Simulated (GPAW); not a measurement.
# zigzag Fe chain, bond 2.597 A: which magnetic order is lowest, part 2 of 2

Does zigzag Fe chain, bond 2.597 A prefer parallel or opposed moments, or none?

GPAW 26.7.0; PBE; plane waves with GPAW's PAW setups, scalar-relativistic.

So far, largest spin moment in the augmentation sphere (μB): step 2 (run 1 (ferro ++)) 3.09; step 3 (antiferromagnetic, start moments [2.8, -2.8] μB) 3.03.

## Step 4: Run 3 (antiferro q=(0,0,1/2) +-+-)

Another pattern of signs weighs the neighbour shells otherwise.

The cell is doubled to 4 atoms to hold this order. Its mesh is chosen so that both cells sample the same points.

Contents of order3.py:

```python
import json
import numpy as np
from ase import Atoms
from ase.parallel import paropen, parprint
from gpaw import GPAW

atoms = Atoms(['Fe', 'Fe', 'Fe', 'Fe'],
    cell=[[12.0, 0.0, 0.0],
         [0.0, 12.0, 0.0],
         [0.0, 0.0, 6.2328]],
    scaled_positions=[[0.41343333, 0.5, 0.0],
         [0.41343333, 0.5, 0.5],
         [0.58656667, 0.5, 0.25],
         [0.58656667, 0.5, 0.75]],
    pbc=True,
    magmoms=[2.8, -2.8, 2.8, -2.8])
atoms.calc = GPAW(mode={'name': 'pw', 'ecut': 550},
    xc='PBE',
    kpts={'size': (1, 1, 5), 'gamma': True},
    occupations={'name': 'fermi-dirac', 'width': 0.05},
    convergence={'density': 1e-05, 'energy': 1e-05},
    maxiter=200,
    symmetry={'tolerance': 1e-4},
    txt='order3.txt')
e = atoms.get_potential_energy(force_consistent=True)
res = {'free_energy': e, 'energy_sigma0': atoms.get_potential_energy(), 'fermi_energy': atoms.calc.get_fermi_level()}
res['moments'] = atoms.get_magnetic_moments().tolist()
res['total'] = atoms.get_magnetic_moment()
parprint('site moments (muB):', np.round(res['moments'], 3))
parprint(f"total moment: {res['total']:.3f} muB")
parprint(f'free energy: {e:.6f} eV')
atoms.calc.write('order3.gpw')
with paropen('results.json', 'w') as f:
    json.dump(res, f)
```

The run is started by

```console
$ OMP_NUM_THREADS=1 python3 order3.py > order3.log
```

Output:

```text
site moments (muB): [ 3.051 -3.051  2.996 -2.996]
total moment: 0.000 muB
free energy: -23.909127 eV

--- order3.txt ---
Input parameters:
  mode=PW(ecut=550),
  convergence={'density': 1e-05, 'energy': 1e-05},
  kpts=MonkhorstPack(size=(1, 1, 5), gamma=True),
  maxiter=200,
  occupations=Occupations(name='fermi-dirac', width=0.05),
  symmetry=Symmetry(tolerance=0.0001),
  xc=XC(name='PBE')

[...]
|         20 |        -2.005 |     0.000 |        -2.005 |     0.000 |
|         21 |        -1.912 |     0.000 |        -1.912 |     0.000 |
|         22 |        -1.543 |     0.000 |        -1.543 |     0.000 |
|         23 |        -1.426 |     0.000 |        -1.427 |     0.000 |

Gap: 0.072 eV
Transition (v -> c):
  (s=1, k=0, n=15, [0.00, 0.00, 0.00]) -> (s=0, k=2, n=16, [0.00, 0.00, 0.40])
Direct/indirect transitions are different
Direct gap: 0.250 eV
Transition at: (s=1, k=0, n=15, [0.00, 0.00, 0.00])


[key lines of the parts left out:]
Free energy:     -23.909127
Converged in 144 steps
dipole moment: (-0.040941, -0.000236, -14.983096)  # |e|*Ang
Fermi level: -2.846
```

The job ended after 10 min (1 MPI rank of Intel Xeon 6975P-C (Granite Rapids), shared host; peak memory 0.71 GiB).

Spin moment in the augmentation sphere by atom:

| atom | spin moment in the augmentation sphere (μB) |
| --- | --- |
| Fe1 | 3.05 |
| Fe2 | -3.05 |
| Fe3 | 3.00 |
| Fe4 | -3.00 |

This step gave:

```
magnetization : 0 μB
final state   : antiferromagnetic
```

It lies 244 meV a seeded atom over the first start, and its largest moment is 3.05 μB against 3.09 μB.

## Step 5: Run 4 (no spin polarisation)

A run without seeds gives the energy of the state without moments.

Contents of nospin.py:

```python
import json
import numpy as np
from ase import Atoms
from ase.parallel import paropen, parprint
from gpaw import GPAW

atoms = Atoms(['Fe', 'Fe'],
    cell=[[12.0, 0.0, 0.0],
         [0.0, 12.0, 0.0],
         [0.0, 0.0, 3.1164]],
    scaled_positions=[[0.41343333, 0.5, 0.0],
         [0.58656667, 0.5, 0.5]],
    pbc=True)
atoms.calc = GPAW(mode={'name': 'pw', 'ecut': 550},
    xc='PBE',
    kpts={'size': (1, 1, 10), 'gamma': True},
    occupations={'name': 'fermi-dirac', 'width': 0.05},
    convergence={'density': 1e-05, 'energy': 1e-05},
    maxiter=200,
    symmetry={'tolerance': 1e-4},
    txt='nospin.txt')
e = atoms.get_potential_energy(force_consistent=True)
res = {'free_energy': e, 'energy_sigma0': atoms.get_potential_energy(), 'fermi_energy': atoms.calc.get_fermi_level()}
parprint(f'free energy: {e:.6f} eV')
atoms.calc.write('nospin.gpw')
with paropen('results.json', 'w') as f:
    json.dump(res, f)
```

The run is started by

```console
$ OMP_NUM_THREADS=1 python3 nospin.py > nospin.log
```

Output:

```text
free energy: -8.989088 eV

--- nospin.txt ---
Input parameters:
  mode=PW(ecut=550),
  convergence={'density': 1e-05, 'energy': 1e-05},
  kpts=MonkhorstPack(size=(1, 1, 10), gamma=True),
  maxiter=200,
  occupations=Occupations(name='fermi-dirac', width=0.05),
  symmetry=Symmetry(tolerance=0.0001),
  xc=XC(name='PBE')

Diagonalizing LCAO Hamiltonian
Converting LCAO to pw mode
        .----------------------------.
[...]
|------------|---------------|-----------|
|          0 |        -6.468 |     2.000 |
|          1 |        -4.960 |     2.000 |
|          2 |        -4.083 |     2.000 |
|          3 |        -4.020 |     2.000 |
|          4 |        -3.841 |     2.000 |
[...]
|         10 |        -3.006 |     0.013 |
|         11 |        -2.664 |     0.000 |
|         12 |        -1.557 |     0.000 |
|         13 |        -0.888 |     0.000 |

No gap
No difference between direct/indirect transitions


[key lines of the parts left out:]
Free energy:      -8.989088
Converged in 19 steps
dipole moment: (-0.000120, -0.000118, -7.485459)  # |e|*Ang
Fermi level: -3.256
```

It took 21 s on 1 MPI rank; peak memory 0.3 GiB.

Read from the output:

```yaml
final_state: non-magnetic (no spin polarisation)
```

It lies 1726 meV a seeded atom over the first start.

## Step 6: Energies of the orders

These are free energies at a smearing of 0.05 eV, so its entropy term is in the differences. They are divided by the number of seeded atoms, so that cells of unlike size compare. Wavevectors q in the names are fractions of the reciprocal vectors of the first run's cell.

Orders:

| start | final state | typed order kept | energy over the lowest (meV a seeded atom) | largest site moment (μB) | net moment (μB a primitive cell) | mesh matched | CPU time (s) |
| --- | --- | --- | --- | --- | --- | --- | --- |
| ferro ++ | ferromagnetic | yes | 0 | 3.088 | 6.803 | yes | 48.58 |
| antiferro +- | antiferromagnetic | yes | 412.6 | 3.033 | 0 | yes | 48.61 |
| antiferro q=(0,0,1/2) +-+- | antiferromagnetic | yes | 243.7 | 3.051 | 1.76e-4 | yes | 622.9 |
| no spin polarisation | non-magnetic | - | 1726 | 0 | 0 | yes | 21 |

## Step 7: What came out

| Quantity | Value |
| --- | --- |
| lowest state found | ferromagnetic (typed ferro ++) |
| largest site moment | 3.09 μB |
| next state | antiferromagnetic, 244 meV a seeded atom higher |
| energy gained by spin polarisation | 1726 meV a seeded atom |

What this shows: The lowest state found is ferromagnetic, reached from the start ferro ++, with moments up to 3.09 μB. The next state costs 244 meV a seeded atom. This is the lowest of 4 finished starts, no proof of the ground state.

[Logs and program files are shortened in this print: banners, set-up blocks, solver, clock and traceback lines can be left out without a mark of their own.]

[Logs are printed without paths, hosts, clocks, repeated set-up lines and the standing remarks that a program may print on its own settings, such as how far it seeks lower states.]

[Hosts, paths, dates, database ids (printed as entryN), source tags and the programs' standing remarks are cut or masked in the printed files.]

[Where a cell is said to come from a database of computed structures, the database is the Materials Project.]
